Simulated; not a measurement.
# Simulated STM of Ag(110)-(3x1)-Mn surface alloy, part 2 of 4

Wanted: filled- and empty-state images of Ag(110)-(3x1)-Mn surface alloy.

Plane-wave DFT, LDA, built-in PAW (the session's first sound run).

So far, work function, upper face (eV): step 2 (relaxation) 4.42.

## (3) Images and spectra

This step: plane-wave DFT, LDA, built-in PAW; Tersoff-Hamann images.

In the Tersoff-Hamann model the current follows the density of the states between the Fermi level and the bias, at the tip's place. That density is a faint tail, so the mesh is dense, empty bands are added and converged tightly, and narrow windows give the spectrum.

The input, input.yaml:

```yaml
crystal:
  lattice:
    - [4.09, 0.0, 0.0]
    - [0.0, 8.6762002052, 0.0]
    - [0.0, 0.0, 23.0841334701]
  atoms:
    - { symbol: Ag, position: [0.0, 1.7e-09, 0.3682182834] }
    - { symbol: Ag, position: [0.0, 0.3333333317, 0.3682182834] }
    - { symbol: Ag, position: [0.0, 0.6666666667, 0.3682182834] }
    - { symbol: Ag, position: [0.5, 0.1666666667, 0.4308601568] }
    - { symbol: Ag, position: [0.5, 0.5000000017, 0.4308601568] }
    - { symbol: Ag, position: [0.5, 0.8333333317, 0.4308601568] }
    - { symbol: Ag, position: [0.0, 0.0002923026, 0.4874721495] }
    - { symbol: Ag, position: [0.0, 0.3330410307, 0.4874721495] }
    - { symbol: Ag, position: [0.0, 0.6666666667, 0.4873269544] }
    - { symbol: Ag, position: [0.5, 0.1666666667, 0.5524414659] }
    - { symbol: Ag, position: [0.5, 0.5026820927, 0.5534117591] }
    - { symbol: Ag, position: [0.5, 0.8306512406, 0.5534117591] }
    - { symbol: Ag, position: [0.0, -0.002113753, 0.6041946418] }
    - { symbol: Ag, position: [0.0, 0.3354470863, 0.6041946418] }
    - { symbol: Mn, position: [0.0, 0.6666666667, 0.6001775929], spin: 3.5 }
magnetization:
  spin_polarized: true
kpoints:
  mp_grid: { grid: [14, 8, 1] }
hamiltonian:
  xc: lda
scf:
  occupations: { method: fermi_dirac, width: 0.05 }
  convergence: { dr2_threshold: 1.0e-09 }
  n_extra_bands: 30
efield:
  axis: 3
  dipole_correction: true
  ramp_position: 0.97
  ramp_width: 0.06
output:
  band_densities:
    - { e_range: [-0.05, 0] }
    - { e_range: [-0.4, 0] }
    - { e_range: [-1.2, 0] }
    - { e_range: [0, 0.05] }
    - { e_range: [0, 0.4] }
    - { e_range: [0, 1.2] }
    - { e_range: [-2.0, -1.8] }
    - { e_range: [-1.8, -1.6] }
    - { e_range: [-1.6, -1.4] }
    - { e_range: [-1.4, -1.2] }
    - { e_range: [-1.2, -1.0] }
    - { e_range: [-1.0, -0.8] }
    - { e_range: [-0.8, -0.6] }
    - { e_range: [-0.6, -0.4] }
    - { e_range: [-0.4, -0.2] }
    - { e_range: [-0.2, 0.0] }
    - { e_range: [0.0, 0.2] }
    - { e_range: [0.2, 0.4] }
    - { e_range: [0.4, 0.6] }
    - { e_range: [0.6, 0.8] }
    - { e_range: [0.8, 1.0] }
    - { e_range: [1.0, 1.2] }
    - { e_range: [1.2, 1.4] }
    - { e_range: [1.4, 1.6] }
    - { e_range: [1.6, 1.8] }
    - { e_range: [1.8, 2.0] }
  band_residual_tolerance: 0.0001
  dos: { projected: true, e_range: [-5, 4] }
  write_potential: true
  write_density: true
  volumetric_format: npy
```

The run is started by

```
$ dft run input.yaml --threads 8 --pin off --max-ram 12288MiB --backend cpu --events-out ev --progress --plain --runs-dir out
```

Numbers of over 12 decimals in the logs are rounded to 6 here.

The program printed:

```text
[...]
Crystal: 15 atoms, lattice volume = 819.156 Å³
Basis set: ecut = 420 eV, 15993 PW (Γ)
Bands: 171, of which v1, the nominal top of the filled ones, is band 141 counted from 1 (140 counted from 0)
Symmetry: 4 space group operations
k-points: 40 of 112
[...]
Starting moments: Σ|m| = 3.5 μB on 1 of 15 sites
[...]
SCF iter   1: F=—  HF=-108252.422302 eV  |F-HF|=—  |Δ(HF+E_count)|=         —  Δρ=2.63e-2 (↑2.63e-2 ↓2.40e-2)  dr2=1.97e1  dr2_m=9.57e-1  M=4.404 μB ∫|m|=4.605 μB  β_m=1.00  ethr=3.10e-3  p=-0.000 e·Å  D=-1.96e-7 V/Å  ΔV_dip=0.00 eV  dr2_dipole=1.44e-1  V_vac-E_F(+/−)=5.00/5.00 eV  ⟨swp⟩=7.5  Hψ=56849  notcnv=0  defer=456
[...]
SCF iter  15: F=-108247.640322 eV  HF=-108247.640322 eV  |F-HF|=2.91e-11  |Δ(HF+E_count)|=   2.13e-8  Δρ=1.02e-8 (↑1.02e-8 ↓9.34e-9)  dr2=2.58e-12  dr2_m=1.33e-13  M=4.437 μB ∫|m|=4.767 μB  ethr=1.00e-12  p=0.019 e·Å  D=4.18e-3 V/Å  ΔV_dip=-0.10 eV  dr2_dipole=4.16e-15  V_vac-E_F(+/−)=4.42/4.52 eV  ⟨swp⟩=4.7  Hψ=36631  notcnv=0
SCF 1 converged in 15 iterations: F = -108247.640322 eV  dr2 = 2.58e-12
[...]
WARN: The input density's exchange-correlation potential varies sharply where the density is thin. Do not read a vacuum level from v_tot or v_xc, or from such a field of the output density. On a cell that repeats whose density bears no net charge and no dipole along the vacuum's axis use v_es (v_loc + v_h of the components); under efield.dipole_correction with no amplitude use v_es + v_field, which holds any external [...]
SCF converged after 15 iterations
Magnetization: 4.4367 μB (142.7184 up, 138.2816 down)
Absolute magnetization: 4.7745 μB (∫|ρ↑−ρ↓|, with the PAW one-centre terms)
[...]
Per-site moments (μB) at R_I (Å): [(-0.00140761, 1.135560), (-0.00140761, 1.135560), (0.00298783, 1.134177), (-0.0064502, 1.157722), (-0.00406959, 1.164691), (-0.00406959, 1.164691), (-0.0028505, 1.111489), (-0.0028505, 1.111489), (0.028886, 1.074587), (0.00407273, 1.148623), (0.033032, 1.119974), (0.033032, 1.119974), (0.00949409, 1.111489), (0.00949409, 1.111489), (4.024906, 1.074587)]
Free energy (F): -108247.640322 eV
[...]
Internal energy: -108247.596783 eV  (E = F + TS)
E sigma→0 (E₀):  -108247.618552 eV
Entropy (-TS):   -0.043538 eV (-2.903 meV/atom)
Fermi energy:    2.162265 eV
Dipole field:    D = 0.004176 V/Å  (p = 0.018903 e·Å, saw-weighted, corrected)
Work function:   Φ+ = 4.4241 eV   Φ− = 4.5205 eV
[...]
--- Band table (eV; the first three rows and the last of 80) ---
  k-point 0 ↑: bands = [... 137 lower, -0.2658, -0.1061, 0.0255, 0.0433, 0.7440, 2.3657, 2.4184, 2.9485, ... 26 higher]
  k-point 1 ↑: bands = [... 137 lower, -0.2632, -0.0805, 0.0184, 0.5162, 0.7706, 1.9947, 2.8371, 2.9969, ... 26 higher]
  k-point 2 ↑: bands = [... 137 lower, -0.2576, 0.0035, 0.3823, 0.8400, 1.2205, 1.6602, 3.0727, 3.3595, ... 26 higher]
  k-point 39 ↓: bands = [... 137 lower, 1.6958, 2.2056, 2.3442, 2.7247, 2.8199, 2.9923, 3.1226, 3.2391, ... 26 higher]
--- Band densities, each state counted as filled ---
  window                                       electrons  max residual (eV)  cut levels
  e_range: [-0.05, 0]                0.035714 + 0.080357             2.3e-6           0
  e_range: [-0.4, 0]                 0.812500 + 1.080357             2.3e-6           0
  e_range: [-1.2, 0]                 2.589286 + 2.892857             2.3e-6           0
  e_range: [0, 0.05]                 0.160714 + 0.151786             1.9e-6           0
  e_range: [0, 0.4]                  0.901786 + 1.196429             5.3e-6           0
  e_range: [0, 1.2]                  2.910714 + 6.178571             4.4e-5           0
  e_range: [-2, -1.8]                0.303571 + 0.392857             1.8e-6           0
  e_range: [-1.8, -1.6]              0.321429 + 0.250000             1.7e-6           0
  e_range: [-1.6, -1.4]              0.294643 + 0.473214             1.6e-6           0
  e_range: [-1.4, -1.2]              0.473214 + 0.446429             1.7e-6           0
  e_range: [-1.2, -1]                0.473214 + 0.392857             2.2e-6           0
  e_range: [-1, -0.8]                0.473214 + 0.517857             2.1e-6           0
  e_range: [-0.8, -0.6]              0.339286 + 0.401786             1.7e-6           0
  e_range: [-0.6, -0.4]              0.491071 + 0.500000             2.2e-6           0
  e_range: [-0.4, -0.2]              0.383929 + 0.392857             2.2e-6           0
  e_range: [-0.2, 0]                 0.428571 + 0.687500             2.3e-6           0
  e_range: [0, 0.2]                  0.517857 + 0.508929             4.7e-6           0
  e_range: [0.2, 0.4]                0.383929 + 0.687500             5.3e-6           0
  e_range: [0.4, 0.6]                0.401786 + 0.883929             4.1e-5           0
  e_range: [0.6, 0.8]                0.508929 + 1.669643             4.2e-5           0
  e_range: [0.8, 1]                  0.482143 + 1.607143             4.4e-5           0
  e_range: [1, 1.2]                  0.616071 + 0.821429             4.4e-5           0
  e_range: [1.2, 1.4]                0.464286 + 0.678571             4.3e-5           0
  e_range: [1.4, 1.6]                0.687500 + 0.633929             4.6e-5           0
  e_range: [1.6, 1.8]                0.526786 + 0.758929             4.8e-5           0
  e_range: [1.8, 2]                  0.598214 + 0.642857             4.4e-5           0
```

It took 2.1 min on 8 threads of AMD EPYC 9B45 (Zen 5), shared host; peak memory 9.2 GiB; 15 min of CPU time.

Reading the cycles: dr2 is the Hartree energy of the density residual (eV), the measure of convergence; HF is the Harris–Foulkes estimate of the energy, which meets the free energy F at convergence.

Numbers from this step:

| Quantity | Value |
| --- | --- |
| energy at zero smearing | -108247.6186 eV |
| total moment | 4.437 μB |
| work function, upper face | 4.424 eV |
| work function, lower face | 4.521 eV |
| dipole along the normal | 0.01890 e·Å |
| decay constant at -0.05 V | 1.193 Å⁻¹ |
| decay constant at -0.4 V | 1.210 Å⁻¹ |
| decay constant at -1.2 V | 1.214 Å⁻¹ |
| decay constant at +0.05 V | 1.236 Å⁻¹ |
| decay constant at +0.4 V | 1.201 Å⁻¹ |
| decay constant at +1.2 V | 0.9977 Å⁻¹ |
| step between the vacuum levels | -0.09639 eV |

Tip height over the top atom over a1 and a2. Constant current at the density 3.380e-05 e/Å^3, sample bias +0.05 V, tip polarisation 0.4 along the up spin.

Ten even steps from '_' (2.17 Å) to '@' (2.70 Å), each cell a mean:
```
@@@@@@@@%%%%##****++==--::..........::--==++****##%%%%@@@@@@
@@@@%%%%%%####**++==--::::....__....::::--==++**####%%%%%%@@
%%%%%%%%####**++++==--::....______....::--==++++**####%%%%%%
%%%%%%####****++====--::..__________..::--====++****####%%%%
%%%%%%####****++====--::....______....::--====++****####%%%%
%%%%%%######**++++==----::..........::----==++++**######%%%%
%%%%%%######****++====--::::......::::--====++****######%%%%
%%%%%%######****++====--::::......::::--====++****######%%%%
%%%%%%######**++++==--::::..........::::--==++++**######%%%%
%%%%%%####****++====--::....______....::--====++****####%%%%
%%%%%%####****++====--::..__________..::--====++****####%%%%
%%%%%%%%####**++++==--::....______....::--==++++**####%%%%%%
@@@@%%%%%%####**++==--::::....__....::::--==++**####%%%%%%@@
@@@@@@@@%%%%##****++==--::::......::::--==++****##%%%%@@@@@@
@@@@@@@@%%%%####**++==--::::......::::--==++**####%%%%@@@@@@
@@@@@@@@@@%%####**++==--::..........::--==++**####%%@@@@@@@@
@@@@@@@@%%%%##**++++--::::..______..::::--++++**##%%%%@@@@@@
@@@@@@@@%%%%##**++==--::..__________..::--==++**##%%%%@@@@@@
@@@@@@@@%%%%##**++==--::..__________..::--==++**##%%%%@@@@@@
@@@@@@@@%%%%##****++==--::..______..::--==++****##%%%%@@@@@@
@@@@@@@@@@%%####**++==--::..........::--==++**####%%@@@@@@@@
@@@@@@@@%%%%####**++==--::::......::::--==++**####%%%%@@@@@@
```
Columns: a1 from 0 to 0.967; rows upwards: a2 from 0 to 0.967.

Tip height over the top atom over a1 and a2. Constant current at the density 1.670e-03 e/Å^3, sample bias +1.2 V.

Values in Å, 12 rows by 16 columns, each cell a mean:
```
2.64 2.62 2.58 2.52 2.44 2.34 2.24 2.16 2.14 2.19 2.28 2.38 2.48 2.55 2.61 2.64
2.69 2.67 2.63 2.57 2.49 2.40 2.31 2.24 2.22 2.27 2.35 2.44 2.53 2.60 2.65 2.68
2.75 2.74 2.70 2.65 2.58 2.50 2.42 2.36 2.35 2.39 2.45 2.53 2.61 2.67 2.72 2.75
2.79 2.78 2.74 2.69 2.63 2.56 2.49 2.44 2.43 2.46 2.52 2.59 2.66 2.72 2.76 2.79
2.78 2.77 2.73 2.68 2.61 2.54 2.47 2.42 2.41 2.44 2.50 2.57 2.65 2.71 2.75 2.78
2.73 2.71 2.67 2.62 2.54 2.46 2.38 2.32 2.30 2.34 2.41 2.50 2.58 2.64 2.69 2.72
2.67 2.65 2.61 2.55 2.46 2.37 2.27 2.20 2.18 2.23 2.32 2.41 2.51 2.58 2.63 2.66
2.62 2.60 2.56 2.50 2.41 2.31 2.21 2.13 2.11 2.17 2.26 2.36 2.46 2.53 2.59 2.62
2.55 2.53 2.49 2.43 2.34 2.24 2.15 2.07 2.05 2.10 2.19 2.29 2.38 2.46 2.51 2.54
2.48 2.46 2.42 2.36 2.28 2.18 2.09 2.02 2.01 2.05 2.13 2.23 2.32 2.39 2.45 2.48
2.50 2.49 2.44 2.38 2.30 2.20 2.11 2.04 2.02 2.07 2.15 2.25 2.34 2.41 2.47 2.50
2.58 2.56 2.52 2.46 2.37 2.27 2.17 2.10 2.08 2.13 2.22 2.32 2.42 2.49 2.54 2.58
```
Columns: a1 from 0 to 0.967; rows upwards: a2 from 0 to 0.967.

Tip height over the top atom over a1 and a2. Constant current at the density 1.791e-05 e/Å^3, sample bias -0.05 V, tip polarisation 0.4 along the up spin.

Ten even steps from '_' (1.83 Å) to '@' (2.77 Å), each cell a mean:
```
@@@@@@@@@@%%%%####**++++==----------==++++**####%%%%@@@@@@@@
@@@@@@%%%%%%####**++++==----::::::----==++++**####%%%%%%@@@@
%%%%%%%%%%####****++==----::::::::::----==++****####%%%%%%%%
%%%%%%######****++====--::::......::::--====++****######%%%%
%%%%%%######****++==----::..........::----==++****######%%%%
%%%%%%%%####****++==--::::..______..::::--==++****####%%%%%%
%%%%%%%%%%####**++==--::..__________..::--==++**####%%%%%%%%
%%%%%%%%%%####**++==--::..__________..::--==++**####%%%%%%%%
%%%%%%%%####****++==--::::..______..::::--==++****####%%%%%%
%%%%%%######****++==----::..........::----==++****######%%%%
%%%%%%######****++====--::::......::::--====++****######%%%%
%%%%%%%%%%####****++==----::::::::::----==++****####%%%%%%%%
@@@@@@%%%%%%####**++++==----::::::----==++++**####%%%%%%@@@@
@@@@@@@@@@%%%%####**++++==----------==++++**####%%%%@@@@@@@@
@@@@@@@@@@@@%%%%##****++======--======++****##%%%%@@@@@@@@@@
@@@@@@@@@@@@%%%%####**++++==========++++**####%%%%@@@@@@@@@@
@@@@@@@@@@%%%%%%####**++++==========++++**####%%%%%%@@@@@@@@
@@@@@@@@@@%%%%%%####**++++==========++++**####%%%%%%@@@@@@@@
@@@@@@@@@@%%%%%%####**++++==========++++**####%%%%%%@@@@@@@@
@@@@@@@@@@%%%%%%####**++++==========++++**####%%%%%%@@@@@@@@
@@@@@@@@@@@@%%%%####**++++==========++++**####%%%%@@@@@@@@@@
@@@@@@@@@@@@%%%%##****++======--======++****##%%%%@@@@@@@@@@
```
Columns: a1 from 0 to 0.967; rows upwards: a2 from 0 to 0.967.

Tip height over the top atom over a1 and a2. Constant current at the density 7.125e-06 e/Å^3, sample bias -0.4 V, tip polarisation 0.4 along the up spin.

Values in Å, 12 rows by 16 columns, each cell a mean:
```
4.08 4.07 4.06 4.03 4.00 3.97 3.95 3.93 3.93 3.94 3.96 3.99 4.02 4.04 4.07 4.08
4.05 4.04 4.02 4.00 3.97 3.94 3.92 3.90 3.90 3.91 3.93 3.96 3.98 4.01 4.03 4.04
4.02 4.01 4.00 3.97 3.95 3.92 3.90 3.88 3.88 3.89 3.91 3.93 3.96 3.99 4.00 4.02
4.01 4.01 3.99 3.97 3.94 3.92 3.89 3.88 3.87 3.88 3.90 3.93 3.95 3.98 4.00 4.01
4.01 4.01 3.99 3.97 3.94 3.92 3.89 3.88 3.87 3.88 3.90 3.93 3.96 3.98 4.00 4.01
4.03 4.02 4.00 3.98 3.95 3.93 3.90 3.89 3.88 3.89 3.91 3.94 3.97 3.99 4.01 4.02
4.06 4.05 4.04 4.01 3.99 3.96 3.93 3.91 3.91 3.92 3.94 3.97 4.00 4.02 4.05 4.06
4.09 4.09 4.07 4.04 4.02 3.98 3.96 3.94 3.94 3.95 3.97 4.00 4.03 4.06 4.08 4.09
4.11 4.10 4.09 4.06 4.03 4.00 3.97 3.95 3.95 3.96 3.98 4.01 4.05 4.07 4.09 4.11
4.11 4.10 4.09 4.06 4.03 4.00 3.97 3.96 3.95 3.96 3.99 4.02 4.05 4.07 4.10 4.11
4.11 4.10 4.09 4.06 4.03 4.00 3.97 3.96 3.95 3.96 3.99 4.02 4.05 4.07 4.10 4.11
4.11 4.10 4.08 4.06 4.03 4.00 3.97 3.95 3.95 3.96 3.98 4.01 4.04 4.07 4.09 4.10
```
Columns: a1 from 0 to 0.967; rows upwards: a2 from 0 to 0.967.

Density over a1 and a2. Constant height 4 Å over the top atom, sample bias +1.2 V.

Ten even steps from '0' (0.57 × 1e-4 e/Å³) to '9' (1.27 × 1e-4 e/Å³), each cell a mean:
```
555554433222111111122233445555
666655444332222222223344455666
777666554433332223333445566677
888777665544433333444556677788
988887766555444444455566778888
999988877665555555556677888999
999998877666555555566677889999
999998877666555555566677889999
999988776665555455556667788999
888887766555444444455566778888
888777665544433333444556677788
777666554433332223333445566677
666655444332222222223344455666
555544433222111111122233444555
444443322211110001111222334444
433333222111000000011122233333
333322211100000000000111222333
332222211100000000000111222223
332222211100000000000111222223
333322211100000000000111222333
443333222111000000011122233334
444443332211111011111223334444
```
Columns: a1 from 0 to 0.967; rows upwards: a2 from 0 to 0.967.

Local density of states 4 A over the top atom against energy, zero at the Fermi level; values in e/(Å³ eV):

```csv
energy (eV),mean over the cell,over Mn (atom 15),over Ag (atom 13)
-1.90,1.7e-6,1.8e-6,2.3e-6
-1.70,1.3e-6,1.1e-6,1.6e-6
-1.50,1.2e-5,1.2e-5,1.5e-5
-1.30,2.8e-5,3.7e-5,3.0e-5
-1.10,2.2e-5,3.3e-5,2.3e-5
-0.90,2.0e-5,1.7e-5,2.7e-5
-0.70,1.8e-5,1.6e-5,2.3e-5
-0.50,2.0e-5,1.8e-5,2.5e-5
-0.30,1.5e-5,9.4e-6,2.2e-5
-0.10,1.9e-5,2.0e-5,2.6e-5
-0.03,9.5e-6,9.6e-6,1.4e-5
0.03,1.6e-5,1.9e-5,2.1e-5
0.10,1.6e-5,1.8e-5,1.9e-5
0.30,1.8e-5,1.7e-5,2.3e-5
0.50,2.1e-5,2.8e-5,2.8e-5
0.70,6.0e-5,1.1e-4,5.4e-5
0.90,1.6e-4,2.3e-4,1.7e-4
1.10,1.6e-4,2.4e-4,1.6e-4
1.30,1.8e-4,2.8e-4,1.7e-4
1.50,1.8e-4,2.6e-4,2.0e-4
1.70,2.0e-4,3.0e-4,2.4e-4
1.90,1.8e-4,2.4e-4,2.5e-4
```

The spin polarisation of the vacuum states at 4 A by energy, zero at the Fermi level:

```csv
energy (eV),mean over the cell,over Mn (atom 15),over Ag (atom 13)
-1.90,-0.0469,0.180,-0.180
-1.70,-0.206,0.217,-0.389
-1.50,-0.723,-0.552,-0.765
-1.30,0.426,0.539,0.360
-1.10,0.527,0.693,0.433
-0.90,-0.157,0.358,-0.258
-0.70,0.145,0.535,0.0252
-0.50,0.198,0.493,0.149
-0.30,0.0158,0.702,-0.109
-0.10,0.0984,0.579,-0.0801
-0.03,0.419,0.550,0.421
0.03,0.392,0.390,0.326
0.10,0.109,0.461,-0.00535
0.30,-0.104,0.0482,-0.188
0.50,-0.292,-0.100,-0.423
0.70,-0.434,-0.407,-0.481
0.90,0.0610,-0.0231,0.123
1.10,-0.0385,-0.0633,-0.00693
1.30,-0.142,-0.0629,-0.0953
1.50,-0.0282,-0.0927,0.103
1.70,-0.0419,-0.0550,0.0373
1.90,-0.0203,7.2e-4,0.0411
```

States from 0 to 0.4 eV. Planar mean of the window's density against height over the top atom:

```csv
height over the top atom (Å),planar mean of the window's density (e/Å³)
1.50,0.00181
1.75,0.00112
2.00,6.7e-4
2.25,3.9e-4
2.50,2.3e-4
2.75,1.3e-4
3.00,7.2e-5
3.25,4.0e-5
3.50,2.2e-5
3.75,1.2e-5
4.00,6.8e-6
4.25,3.7e-6
4.50,2.0e-6
4.75,1.1e-6
5.00,6.0e-7
5.25,3.3e-7
5.50,1.8e-7
5.75,9.7e-8
6.00,5.3e-8
6.25,2.9e-8
6.50,1.6e-8
6.75,8.7e-9
7.00,4.8e-9
7.25,2.7e-9
```

(Part 2 of 4 ends here.)

[Logs are printed without paths, hosts, clocks, repeated set-up lines and the standing remarks that a program may print on its own settings, such as how far it seeks lower states.]

[Hosts, paths, dates, database ids (printed as entryN), source tags and the programs' standing remarks are cut or masked in the printed files.]
